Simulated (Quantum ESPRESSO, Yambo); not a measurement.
# A GW chain in Yambo: MoS2 (2H monolayer), part 2 of 3

How does a plane-wave GW calculation on MoS2 (2H monolayer) run from the first input to the gap?

Quantum ESPRESSO 7.5 and Yambo 5.3.0; PBE and many-body steps on it, plane waves. Known limits of the many-body steps: not at the basis limit; no spin-orbit coupling.

So far. Step 2 (Ground state): The gap is indirect, with the least direct gap 0.018 eV higher. Step 3 (Bands along the symmetry lines): The gap is 1.657 eV, as in the run before at this level.

## Step 4: Empty states on the mesh, 9×9×1 mesh, 199 bands

Level of this step: DFT, PBE, plane waves, norm-conserving pseudopotentials (Quantum ESPRESSO).

The sums over transitions need many empty states on a uniform mesh; this step solves for them.

Input file pw.in:

```
&control
  calculation = 'nscf'
  prefix = 'x'
  outdir = 'o'
  pseudo_dir = 'pseudo'
/
&system
  ibrav = 0
  nat = 3
  ntyp = 2
  ecutwfc = 72.0
  nbnd = 199
  force_symmorphic = .true.
/
&electrons
  conv_thr = 1e-9
  electron_maxstep = 80
  diago_full_acc = .true.
  diago_thr_init = 5e-6
/
ATOMIC_SPECIES
  Mo 95.95 Mo.upf
  S 32.06 S.upf
CELL_PARAMETERS angstrom
  3.1851812601 -0.0000000000 0.0000000000
  -1.5925906300 2.7584478869 0.0000000000
  0.0000000000 0.0000000000 16.0000000000
ATOMIC_POSITIONS crystal
  Mo 0.3333333333 0.6666666667 0.5000000000
  S 0.6666666667 0.3333333333 0.5976880399
  S 0.6666666667 0.3333333333 0.4023119601
K_POINTS automatic
  9 9 1 0 0 0
```

Command:

```console
$ OMP_NUM_THREADS=1 mpirun -n 4 pw.x -nk 4 -in pw.in > pw.out
```

Log:

```text
[banner, memory and clock lines left out]
Program PWSCF v.7.5 starts

     Atomic positions and unit cell read from directory:
     o/x.save/

     Message from routine setup:
     using ibrav=0 with symmetry is DISCOURAGED, use correct ibrav instead

     G-vector sticks info

     bravais-lattice index     =            0
     lattice parameter (alat)  =       6.0191  a.u.
     unit-cell volume          =     948.6708 (a.u.)^3
     number of atoms/cell      =            3
     number of atomic types    =            2
     number of electrons       =        26.00
     number of Kohn-Sham states=          199
     kinetic-energy cutoff     =      72.0000  Ry
     charge density cutoff     =     288.0000  Ry
     Exchange-correlation= PBE
                           (   1   4   3   4   0   0   0)

     celldm(1)=   6.019120  celldm(2)=   0.000000  celldm(3)=   0.000000
     celldm(4)=   0.000000  celldm(5)=   0.000000  celldm(6)=   0.000000

     crystal axes: (cart. coord. in units of alat)
               a(1) = (   1.000000  -0.000000   0.000000 )
               a(2) = (  -0.500000   0.866025   0.000000 )
               a(3) = (   0.000000   0.000000   5.023262 )

     reciprocal axes: (cart. coord. in units 2 pi/alat)
               b(1) = (  1.000000  0.577350 -0.000000 )
               b(2) = (  0.000000  1.154701 -0.000000 )
               b(3) = ( -0.000000 -0.000000  0.199074 )
     Pseudo is Norm-conserving + core correction, Zval = 14.0
     Generated using ONCVPSP code by D. R. Hamann
     Using radial grid of 1640 points,  6 beta functions with:
     Pseudo is Norm-conserving + core correction, Zval =  6.0
     Generated using ONCVPSP code by D. R. Hamann
     Using radial grid of 1146 points,  6 beta functions with:
     Mo               14.00    95.95000     Mo( 1.00)
     S                 6.00    32.06000     S ( 1.00)

     12 Sym. Ops. (no inversion) found

   Cartesian axes

     site n.     atom                  positions (alat units)
         1        Mo     tau(   1) = (  -0.0000000   0.5773503   2.5116310  )
         2        S      tau(   2) = (   0.5000000   0.2886751   3.0023436  )
         3        S      tau(   3) = (   0.5000000   0.2886751   2.0209184  )

     number of k points=    12
                       cart. coord. in units 2pi/alat
        k(    1) = (   0.0000000   0.0000000   0.0000000), wk =   0.0246914
        k(    2) = (   0.0000000   0.1283001   0.0000000), wk =   0.1481481
        k(    3) = (   0.0000000   0.2566001   0.0000000), wk =   0.1481481
[...]
k(   11) = (   0.2222222   0.5132002   0.0000000), wk =   0.2962963
        k(   12) = (   0.3333333   0.5773503   0.0000000), wk =   0.0493827

     Dense  grid:    78259 G-vectors     FFT dimensions: (  36,  36, 180)

     The potential is recalculated from file :
     o/x.save/charge-density

     Starting wfcs are   18 randomized atomic wfcs +  181 random wfcs

     Band Structure Calculation

     End of band structure calculation

          k = 0.0000 0.0000 0.0000 (  9735 PWs)   bands (ev):

   -60.6250 -34.7610 -34.5547 -34.5547 -13.8097 -12.5096  -5.3277  -2.3418
    -2.3418  -1.4986  -1.2395  -1.2395   0.2653   3.0177   3.0177   3.2627
     3.2627   5.6114   6.0380   6.4923   7.3931   9.1858   9.2855  10.7983
[...]
[... 13 further rows ...]
[...]
67.9453  67.9453  68.4489  68.4489  68.4928  68.6314  68.7792

          k = 0.0000 0.1283 0.0000 (  9744 PWs)   bands (ev):

[...]
[... 13 further rows ...]
[...]
68.3127  68.5337  68.8412  69.0123  69.3699  69.3921  69.8330

          k = 0.0000 0.2566 0.0000 (  9774 PWs)   bands (ev):

[...]
31.7724  32.0025  32.2812  32.5514  32.7389  32.9174  33.3688  34.1161
     [... 13 further rows ...]
    66.5897  66.6630  66.7524  67.1446  67.3329  67.4126  67.6062  68.0654
    68.1902  68.3247  68.4158  68.8616  69.1834  69.3274  69.4264

          k = 0.0000 0.3849 0.0000 (  9806 PWs)   bands (ev):

     [... further k-points ...]

     highest occupied, lowest unoccupied level (ev):     0.2653    1.9227

     XML data file, pseudopotentials, collected wavefunctions
```

It took 55 s on 4 MPI ranks of Arm Neoverse V2, shared host; peak memory 0.91 GiB.

This step gave:

```yaml
gap: 1.657 eV
k_of_the_valence_top: 0, 0, 0
k_of_the_conduction_bottom: 0.3333, 0.3333, 0
least_direct_gap: 1.676 eV
k_points_computed: 12
lowest_point_of_the_top_converged_band_above_the_valence_top: 66.8625 eV
```

On this mesh the gap is 1.657 eV.

## Step 5: Conversion and set-up

This step: Yambo 5.3.0; conversion and set-up on PBE, plane waves, norm-conserving pseudopotentials.

The states are converted to the many-body program's format and the q mesh is built.

Command:

```console
$ (cd o/x.save; p2y > p2y.log; mv SAVE ../..); yambo > setup.log
```

Log:

```text
 Yambo, version 5.3.0

 [02] CORE Variables Setup
 =========================

  [02.01] Unit cells
  ==================

  Cell kind             :  HCP
  Atoms in the cell     :  Mo  S
  number of Mo atoms    :  1
  number of S  atoms    :  2

  List of atomic masses
  Mass of Mo    :  95.95000
  Mass of S     :  32.06000

  List of atomic coordinates    : [cc]
  Mo1       : -0.23797E-09   3.4751       15.118      order 1
  S1       :   3.00956   1.73757  18.07147  order 2
  S2       :   3.00956   1.73757  12.16415  order 3

  Alat factors          :   6.01912   5.21271  30.23562 [a.u.]
  Direct lattice volume :  948.6708 [a.u.]
  Direct lattice vectors:  A[ 1 ]  A[ 2 ]  A[ 3 ]
   A[ 1 ]:  1.000000 -0.000000  0.000000  [iru]
   6.019120 -0.000000  0.000000  [cc]
   A[ 2 ]: -0.500000  1.000000  0.000000  [iru]
  -3.009560  5.212711  0.000000  [cc]
   A[ 3 ]:  0.000000  0.000000  1.000000  [iru]
    0.00000   0.00000  30.23562  [cc]

  Recip. lattice volume :  0.261471 [a.u.]
  Recip. lattice vectors:  B[ 1 ]  B[ 2 ]  B[ 3 ]
   B[ 1 ]:  1.000000  0.500000  0.000000  [iku]
   1.043871  0.602679 -0.000000  [cc]
   B[ 2 ]:  0.000000  1.000000  0.000000  [iku]
   0.000000  1.205358 -0.000000  [cc]
   B[ 3 ]:  0.000000  0.000000  1.000000  [iku]
  -0.000000 -0.000000  0.207807  [cc]

  [02.02] Symmetries
  ==================

  Inversion symmetry    : yes
  Spatial inversion     : no
  Inversion index       :  13
  K-space Time-reversal : yes
  Magnetic symmetries   : no
  Time-reversal derived K-space symmetries:  13  24
  Group table correct   : yes
  Symmetries units      :  [cc]

   [S  1]:   1.0000       0.0000       0.0000      0.11044E-15   1.0000       0.0000       0.0000       0.0000       1.0000
   [S  2]:  -1.0000       0.0000       0.0000      0.36252E-10   1.0000       0.0000       0.0000       0.0000      -1.0000
   [S  3]: -0.500000  0.866025  0.000000 -0.866025 -0.500000  0.000000  0.000000  0.000000  1.000000
[...]
[S  9]: -0.500000 -0.866025  0.000000  0.866025 -0.500000  0.000000  0.000000  0.000000 -1.000000
   [S 10]: -0.500000  0.866025  0.000000 -0.866025 -0.500000  0.000000  0.000000  0.000000 -1.000000
     [... 12 further rows ...]
   [S*23]: -0.500000 -0.866025 -0.000000 -0.866025  0.500000 -0.000000 -0.000000 -0.000000 -1.000000
   [S*24]: -0.500000  0.866025 -0.000000  0.866025  0.500000 -0.000000 -0.000000 -0.000000 -1.000000

  [02.03] Reciprocal space
  ========================

  nG shells         :   3782
  nG charge         :   78259
  nG WFs            :  12091
  nC WFs            :   9816
  G-vecs. in first 80 shells:  [ Number ]
    1   3   5   7   9  11  17  29  31
    43   55   57   69   81   83   95   97  109
   121  123  129  141  153  165  177  189  191
[...]
767   779   791   803   815   839   851   863
  ...
  Shell energy in first 80 shells:  [ mHa ]
[...]
WF components:   9744
  K [ 3]         [rlu]:  0.000000  0.222222  0.000000
         WF components:   9774
[...]
K [ 8]         [rlu]:  0.111111  0.333333  0.000000
[...]
K [ 9]         [rlu]:  0.111111  0.444444  0.000000
[...]
K [10]         [rlu]:  0.222222  0.222222  0.000000
[...]
K [11]         [rlu]:  0.222222  0.333333  0.000000
         WF components:   9789
  K [12]         [rlu]:  0.333333  0.333333  0.000000
         WF components:   9804

  [02.05] Energies & Occupations
  ==============================

  [X] === General ===
  [X] Electronic Temperature                        :  0.000000  0.000000 [eV K]
  [X] Bosonic    Temperature                        :  0.000000  0.000000 [eV K]
  [X] Finite Temperature mode                       : no
  [X] El. density                                   :  0.18495E+24 [cm-3]
  [X] Fermi Level                                   :  0.265295 [eV]

  [X] === Gaps and Widths ===
  [X] Conduction Band Min                           :  1.657368 [eV]
  [X] Valence Band Max                              :  0.000000 [eV]
  [X] Filled Bands                                  :  13
  [X] Empty Bands                                   :   14  199
  [X] Direct Gap                                    :  1.675666 [eV]
  [X] Direct Gap localized at k                     :  12
  [X] Indirect Gap                                  :  1.657368 [eV]
  [X] Indirect Gap between kpts                     :   1  12
  [X] Last valence band width                       :  0.962486 [eV]
  [X] 1st conduction band width                     :  1.095029 [eV]

  E @ K [ 1]:  [eV]
  -60.89027 -35.02627 -34.81998 -34.81998 -14.07503 -12.77494  -5.59296  -2.60709
[...]
occ @ K [ 1]
[...]
E @ K [ 2]:  [eV]
[...]
occ @ K [ 2]
[...]
E @ K [ 3]:  [eV]
[...]
occ @ K [ 3]
[...]
E @ K [ 8]:  [eV]
[...]
occ @ K [ 8]
[...]
E @ K [ 9]:  [eV]
[...]
occ @ K [ 9]
[...]
E @ K [10]:  [eV]
[...]
occ @ K [10]
[...]
E @ K [11]:  [eV]
[...]
occ @ K [11]
[...]
E @ K [12]:  [eV]
[...]
occ @ K [12]
[...]
0.000000  0.000000  0.000000  0.000000  0.000000  0.000000  0.000000  0.000000
   0.000000  0.000000  0.000000  0.000000  0.000000  0.000000  0.000000  0.000000

 [03] Transferred momenta grid and indexing
 ==========================================

 IBZ Q-points                                      :  12
 BZ  Q-points                                      :   81

 K/Q-points units:
 rlu = crystal or reduced units; cc = cartesian coordinates; iku = interal k-units

 Q [ 1]         [rlu]:  0.000000  0.000000  0.000000
 Q [ 2]         [rlu]:  0.14170E-16  0.11111       0.0000
 Q [ 3]         [rlu]:  0.28340E-16  0.22222       0.0000
[...]
Q [ 8]         [rlu]:  0.111111  0.333333  0.000000
 Q [ 9]         [rlu]:  0.111111  0.444444  0.000000
 Q [10]         [rlu]:  0.222222  0.222222  0.000000
 Q [11]         [rlu]:  0.222222  0.333333  0.000000
 Q [12]         [rlu]:  0.333333  0.333333  0.000000

  [03.01] X indexes
  =================

   [03.01.01] Sigma indexes
   ========================

 [06] Game Over & Game summary
```

(Continued in part 3 of 3.)

[Paths, hosts, dates, memory and timing lines, banners, echoed tables and standing remarks are left out of the program output.]

[Logs are printed without paths, hosts, clocks, repeated set-up lines and the standing remarks that a program may print on its own settings, such as how far it seeks lower states.]

[Runs of the session that timed out or met a known fault of the program may be left out.]

[Hosts, paths, dates, database ids (printed as entryN), source tags and the programs' standing remarks are cut or masked in the printed files.]
